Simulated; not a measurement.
# Y2CBr2: complex band structure, part 3 of 4

Aim: relax a made-up compound, Y2CBr2, and see how good a tunnel barrier it would be. It is built by putting Y for Lu, Br for Cl in the Lu2CCl2 structure of space group R-3m, with the volume rescaled by atomic radii. The parent structure comes from the Materials Project.

unnamed code; PBE DFT, plane waves, PAW files (the session's first sound run).

So far, gap on the k-mesh (eV): step 3 (the bulk crystal and its band edges) 0.893.

The structure was built from a prototype and need not be the compound's stable phase.

### Step 6. Complex bands, plane (101)

Level of this step: PBE DFT, plane waves, PAW files; complex bands by layer matching along the plane's normal (unnamed code).

The same for the (101) plane, at (0, 0) and (-0.5, 0), to see how the decay depends on direction.

File input.yaml:

```yaml
crystal:
  lattice:
    - [3.769571615, 0.0, 0.0]
    - [1.884785807, 10.769580012, 0.0]
    - [1.884785807, -0.329856646, 3.247837313]
  atoms:
    - { symbol: "Y", position: [0.7495742704, 0.3756385944, 0.1252128648] }
    - { symbol: "Y", position: [0.2504257296, 0.6243614056, 0.8747871352] }
    - { symbol: C, position: [0.0, 0.5, 0.5] }
    - { symbol: Br, position: [0.5364892768, 0.1952660848, 0.7317553616] }
    - { symbol: Br, position: [0.4635107232, 0.8047339152, 0.2682446384] }
kpoints:
  mp_grid: { grid: [8, 8, 8] }
scf:
  occupations: { method: fixed }
hamiltonian:
  xc: pbe
output:
  eigenvalues: true
  transmission:
    leads: [[0, 0]]
    kpoints: [[0.0, 0.0], [-0.5, 0.0]]
    e_range: [-1.0, 1.89]
    de: 0.07
```

Launch:

```
> dft run input.yaml --threads 2 --pin off --max-ram 4096MiB --backend cpu --events-out ev --progress --plain --runs-dir out
```

Numbers of over 12 decimals in the logs are rounded to 6 here.

The log of the run:

```text
[...]
Crystal: 5 atoms, lattice volume = 131.851 Å³
Basis set: ecut = 420 eV, 2567 PW (Γ)
Bands: 25, of which v1, the nominal top of the filled ones, is band 20 counted from 1 (19 counted from 0)
Symmetry: 12 space group operations
[...]
k-points: 65 of 512
[...]
SCF iter   1: F=—  HF=-13521.300459 eV  |F-HF|=—  |Δ(HF+E_count)|=         —  Δρ=1.92e-3  dr2=1.57e-2  ethr=1.77e-3  ⟨swp⟩=5.2  Hψ=6893  notcnv=0  defer=165
[...]
SCF iter   7: F=-13521.299450 eV  HF=-13521.299450 eV  |F-HF|=1.78e-8  |Δ(HF+E_count)|=   5.99e-7  Δρ=2.92e-6  dr2=2.17e-8  ethr=2.50e-10  ⟨swp⟩=11.5  Hψ=6915  notcnv=0
SCF 1 converged in 7 iterations: F = -13521.299450 eV  dr2 = 2.17e-8
[...]
transmission: 7 of 14 steps passed
transmission: 14 of 14 steps passed
SCF converged after 7 iterations
Free energy (F): -13521.299450 eV
[...]
Internal energy: -13521.299450 eV  (E = F + TS)
E sigma→0 (E₀):  -13521.299450 eV
Fermi energy:    5.890991 eV
[...]
--- Band table (eV; the first three rows and the last of 65) ---
  k-point 0: bands = [... 16 lower, 4.1242, 5.1443, 5.8910, 5.8910, 8.7506, 8.7506, 8.9834, 9.8157, ... 1 higher]
  k-point 1: bands = [... 16 lower, 4.0483, 5.1996, 5.5106, 5.8223, 8.2983, 9.0190, 9.0854, 10.1983, ... 1 higher]
  k-point 2: bands = [... 16 lower, 3.8648, 5.1239, 5.2760, 5.7734, 7.5500, 9.3893, 9.7080, 10.2699, ... 1 higher]
  k-point 64: bands = [... 16 lower, 2.9751, 4.8089, 5.1279, 5.6799, 8.4305, 9.5187, 9.8649, 10.6611, ... 1 higher]
--- Transmission ---
  basis      : 361 plane waves across, 7 finite elements along
  points     : 2, as listed
[...]
crystal 0  : Y2Br2C1, at the sites [0, 0], period 3.2478 Å: whole cells are its period
[...]
channels       : 0.000000e0 a spin
[...]
slowest decay  : 0.1353 /Å at (-0.5000, 0.0000)
```

Wall time 1.8 min (2 threads of Arm Neoverse V2, shared host); peak memory 1.1 GiB; 3 min of CPU time.

Numbers from this step:

* free energy: -13521.2994 eV
* decay constant at the filling level, zone centre: 0.1913 Å⁻¹
* decay constant at the filling level, slowest listed point: 0.1353 Å⁻¹

K parallel (0, 0); values up to 1.5 1/Å, a degenerate pair printed once or twice; energies at which all values exceed this have no row. The Im kz of the slowest decaying states by energy, zero at the highest filled level on the SCF mesh:

```
energy (eV)  decay 1 (Å⁻¹)  decay 2 (Å⁻¹)  decay 3 (Å⁻¹)  decay 4 (Å⁻¹)
      -1.00          0.206          0.371          0.387          0.482
      -0.79          0.136          0.317          0.387          0.464
      -0.58          0.359          0.381          0.431          0.724
      -0.37          0.368          0.413          0.448          0.718
      -0.16          0.168          0.191          0.444          0.491
      -0.02          0.237          0.239          0.458          0.513
       0.05         0.0717          0.165          0.262          0.409
       0.26          0.152          0.302          0.308          0.428
       0.40          0.180          0.304          0.348          0.421
       0.61          0.210          0.260          0.384          0.417
       0.82          0.140          0.230          0.405          0.415
       1.03          0.244          0.414          0.416          0.492
       1.24          0.254          0.413          0.418          0.504
       1.45          0.260          0.413          0.414          0.515
       1.66          0.264          0.403          0.415          0.516
       1.87          0.264          0.385          0.424          0.485
```

K parallel (0, 0). The Re kz of states that move upwards by energy, zero at the highest filled level on the SCF mesh:

```
energy (eV)  channel 1 (Å⁻¹)  channel 2 (Å⁻¹)  channel 3 (Å⁻¹)
      -1.00           -0.672                -                -
      -0.93           -0.616                -                -
      -0.79           -0.502                -                -
      -0.72           -0.446            0.143                -
      -0.58           -0.348            0.544                -
      -0.51           -0.307            0.632                -
      -0.44           -0.270            0.705                -
      -0.30           -0.204            0.862                -
      -0.23           -0.172                -                -
      -0.09           -0.298           -0.101            0.670
      -0.02           -0.115          -0.0458                -
       0.12                -                -                -
       0.19                -                -                -
       0.26                -                -                -
       0.40                -                -                -
       0.47                -                -                -
       0.61                -                -                -
       0.68                -                -                -
       0.75                -                -                -
       0.89                -                -                -
       0.96           -0.831                -                -
       1.10           -0.725                -                -
       1.17           -0.686                -                -
       1.31           -0.618                -                -
       1.38           -0.588                -                -
       1.45           -0.560                -                -
       1.59           -0.508                -                -
       1.66           -0.483                -                -
       1.80           -0.436                -                -
       1.87           -0.413                -                -
```

K parallel (-0.5, 0); values up to 1.5 1/Å, a degenerate pair printed once or twice; energies at which all values exceed this have no row. Table of Im kz of the slowest decaying states by energy, zero at the highest filled level on the SCF mesh:

```
energy (eV)  decay 1 (Å⁻¹)  decay 2 (Å⁻¹)  decay 3 (Å⁻¹)  decay 4 (Å⁻¹)
      -1.00          0.140          0.400          0.402          0.523
      -0.79          0.176          0.399          0.400          0.537
      -0.58          0.395          0.395          0.500          0.602
      -0.37          0.317          0.375          0.378          0.603
      -0.16          0.361          0.371          0.593          0.653
      -0.02         0.0539         0.0574          0.410          0.421
       0.05         0.0914         0.0932          0.423          0.435
       0.26          0.133          0.133          0.445          0.459
       0.40          0.137          0.138          0.453          0.468
       0.61          0.122          0.124          0.459          0.475
       0.82         0.0692         0.0753          0.462          0.478
       1.03          0.462          0.478          0.584          0.682
       1.24          0.461          0.477          0.578          0.677
       1.45          0.458          0.474          0.571          0.670
       1.66          0.453          0.454          0.486          0.562
       1.87          0.437          0.448          0.491          0.552
```

K parallel (-0.5, 0). Re kz of states that move upwards against energy, zero at the highest filled level on the SCF mesh:

```
energy (eV)  channel 1 (Å⁻¹)  channel 2 (Å⁻¹)  channel 3 (Å⁻¹)  channel 4 (Å⁻¹)
      -1.00                -                -                -                -
      -0.86                -                -                -                -
      -0.79                -                -                -                -
      -0.65                -                -                -                -
      -0.51           -0.794            0.171                -                -
      -0.44           -0.743            0.224                -                -
      -0.30           -0.859           -0.655            0.120            0.312
      -0.23           -0.623            0.346                -                -
      -0.09           -0.532            0.439                -                -
      -0.02                -                -                -                -
       0.05                -                -                -                -
       0.12                -                -                -                -
       0.26                -                -                -                -
       0.40                -                -                -                -
       0.47                -                -                -                -
       0.61                -                -                -                -
       0.75                -                -                -                -
       0.82                -                -                -                -
       0.96           -0.399            0.558                -                -
       1.10           -0.340            0.620                -                -
       1.17           -0.316            0.643                -                -
       1.31           -0.274            0.685                -                -
       1.38           -0.255            0.704                -                -
       1.52           -0.218            0.741                -                -
       1.66           -0.184            0.775                -                -
       1.73           -0.167            0.791                -                -
       1.87           -0.135            0.823                -                -
```

At the listed wavevectors the last open channel is at -0.02 eV and the next at +0.96 eV on the grid. At +0.47 eV, the grid energy nearest the filling level (the middle of the gap on the SCF mesh), the slowest state at the listed wavevectors decays with κ = 0.135 Å⁻¹, its amplitude falling by e over 7.4 Å; the first such run, plane (001), gave 0.287 Å⁻¹.

### Step 7. Band edges at another level, cutoff 900 eV

This step: PBE DFT, plane waves, JTH PAW files (unnamed code).

The edges again with JTH files, at the same atoms. Against that run the cutoff is 900 eV against 420.

File input.yaml:

```yaml
crystal:
  lattice:
    - [1.8847858074, 1.0881815933, 10.7144628638]
    - [-1.8847858074, 1.0881815933, 10.7144628638]
    - [0.0, -2.1763631865, 10.7144628638]
  atoms:
    - { symbol: "Y", position: [0.1252128648, 0.1252128648, 0.1252128648] }
    - { symbol: "Y", position: [0.8747871352, 0.8747871352, 0.8747871352] }
    - { symbol: C, position: [0.5, 0.5, 0.5] }
    - { symbol: Br, position: [0.7317553616, 0.7317553616, 0.7317553616] }
    - { symbol: Br, position: [0.2682446384, 0.2682446384, 0.2682446384] }
kpoints:
  mp_grid: { grid: [8, 8, 8] }
  band_path: { path: [VBM, CBM], npoints: 30 }
scf:
  occupations: { method: fixed }
hamiltonian:
  xc: pbe
  pseudopotentials: { kind: paw, source: jth }
output:
  eigenvalues: true
```

The log of the run:

```text
Warning: <dir> the checks of this Y dataset prove no rule for summing its radial tables, as where they were carried onto another mesh than they were made on, and Gregory's rule is taken, under which a leading mesh point left out moves its sums only by what lay on the interval it spanned. That does not make them correct, and they differ from Quantum ESPRESSO's on this file; a re-export a fraction of a mesh step off can move them. hamiltonian.pseudopotentials.radial_quadrature: simpson_from_first_knot sums it by `pw.x`'s rule; on a PAW file no value gives `pw.x`'s numbers. What more to know: hamiltonian.pseudopotentials.radial_quadrature, in the input reference
Warning: <dir> the checks of this C dataset prove no rule for summing its radial tables, as where they were carried onto another mesh than they were made on, and Gregory's rule is taken, under which a leading mesh point left out moves its sums only by what lay on the interval it spanned. That does not make them correct, and they differ from Quantum ESPRESSO's on this file; a re-export a fraction of a mesh step off can move them. hamiltonian.pseudopotentials.radial_quadrature: simpson_from_first_knot sums it by `pw.x`'s rule; on a PAW file no value gives `pw.x`'s numbers. What more to know: hamiltonian.pseudopotentials.radial_quadrature, in the input reference
Warning: <dir> the checks of this Br dataset prove no rule for summing its radial tables, as where they were carried onto another mesh than they were made on, and Gregory's rule is taken, under which a leading mesh point left out moves its sums only by what lay on the interval it spanned. That does not make them correct, and they differ from Quantum ESPRESSO's on this file; a re-export a fraction of a mesh step off can move them. hamiltonian.pseudopotentials.radial_quadrature: simpson_from_first_knot sums it by `pw.x`'s rule; on a PAW file no value gives `pw.x`'s numbers. What more to know: hamiltonian.pseudopotentials.radial_quadrature, in the input reference
Warning: basis.ecutrho_ratio 8 (ecutrho = 7200 eV, dense FFT grid 54×54×160): the grid does not resolve the core-correction charge of C (measure 0.19 e/Å^2.5), Y (0.08); warned from 0.08. The energy and each atom's force then go with where the atoms sit on the grid: [figures from the program's tests cut] If this deck is also warned that a cutoff or its ratio is below what is recommended, mend that before anything bel [...]
[...]
Crystal: 5 atoms, lattice volume = 131.851 Å³
Basis set: ecut = 900 eV, 8087 PW (Γ), FFT grids on a1−a3, a2−a3, a3
Bands: 25, of which v1, the nominal top of the filled ones, is band 20 counted from 1 (19 counted from 0)
Symmetry: 12 space group operations
[...]
k-points: 65 of 512
[...]
SCF iter   1: F=—  HF=-13522.429534 eV  |F-HF|=—  |Δ(HF+E_count)|=         —  Δρ=1.19e-1  dr2=1.62e2  ethr=3.10e-3  ⟨swp⟩=6.5  Hψ=8338  notcnv=0  defer=171
[...]
SCF iter  10: F=-13508.673022 eV  HF=-13508.673022 eV  |F-HF|=5.22e-8  |Δ(HF+E_count)|=   3.04e-7  Δρ=6.52e-6  dr2=5.58e-8  ethr=2.50e-10  ⟨swp⟩=13.8  Hψ=11113  notcnv=0
SCF 1 converged in 10 iterations: F = -13508.673022 eV  dr2 = 5.58e-8
[...]
SCF converged after 10 iterations
Free energy (F): -13508.673022 eV
[...]
Internal energy: -13508.673022 eV  (E = F + TS)
E sigma→0 (E₀):  -13508.673022 eV
Fermi energy:    5.898090 eV
[...]
--- Band table (eV; the first three rows and the last of 65) ---
  k-point 0: bands = [... 16 lower, 4.1286, 5.1506, 5.8981, 5.8981, 8.7610, 8.7610, 8.9936, 9.8222, ... 1 higher]
  k-point 1: bands = [... 16 lower, 4.0527, 5.2060, 5.5186, 5.8299, 8.3079, 9.0294, 9.0953, 10.2049, ... 1 higher]
  k-point 2: bands = [... 16 lower, 3.8692, 5.1313, 5.2838, 5.7816, 7.5592, 9.3978, 9.7183, 10.2786, ... 1 higher]
  k-point 64: bands = [... 16 lower, 4.1393, 4.9321, 5.8939, 5.8939, 8.7600, 8.7600, 9.0682, 9.7982, ... 1 higher]
```

Elapsed: 36 s, on 2 threads; peak memory 1 GiB.

This step gave:

| Quantity | Value |
| --- | --- |
| free energy | -13508.6730 eV |
| Fermi energy | 5.898 eV |
| gap on the k-mesh | 0.8947 eV |
| gap on path | 0.8947 eV, by band count; negative where bands overlap |
| direct gap on path | 0.9448 eV |

Electronic bands along the path, in eV, zero at the Fermi level (highest filled level under fixed occupations); v1 is the highest filled band, c1 the lowest empty one:

```
  point     v4     v3     v2     v1    c1    c2    c3    c4
    VBM  -1.77  -0.75   0.00   0.00  2.86  2.86  3.10  3.92
halfway  -2.03  -0.77  -0.61  -0.12  1.66  3.50  3.82  4.38
    CBM  -2.28  -1.25  -0.26  -0.05  0.89  4.12  5.16  5.27
```

The searched edges give 0.895 eV, as on the mesh.

[end of part 3 of 4]

[Logs are printed without paths, hosts, clocks, repeated set-up lines and the standing remarks that a program may print on its own settings, such as how far it seeks lower states.]

[Hosts, paths, dates, database ids (printed as entryN), source tags and the programs' standing remarks are cut or masked in the printed files.]
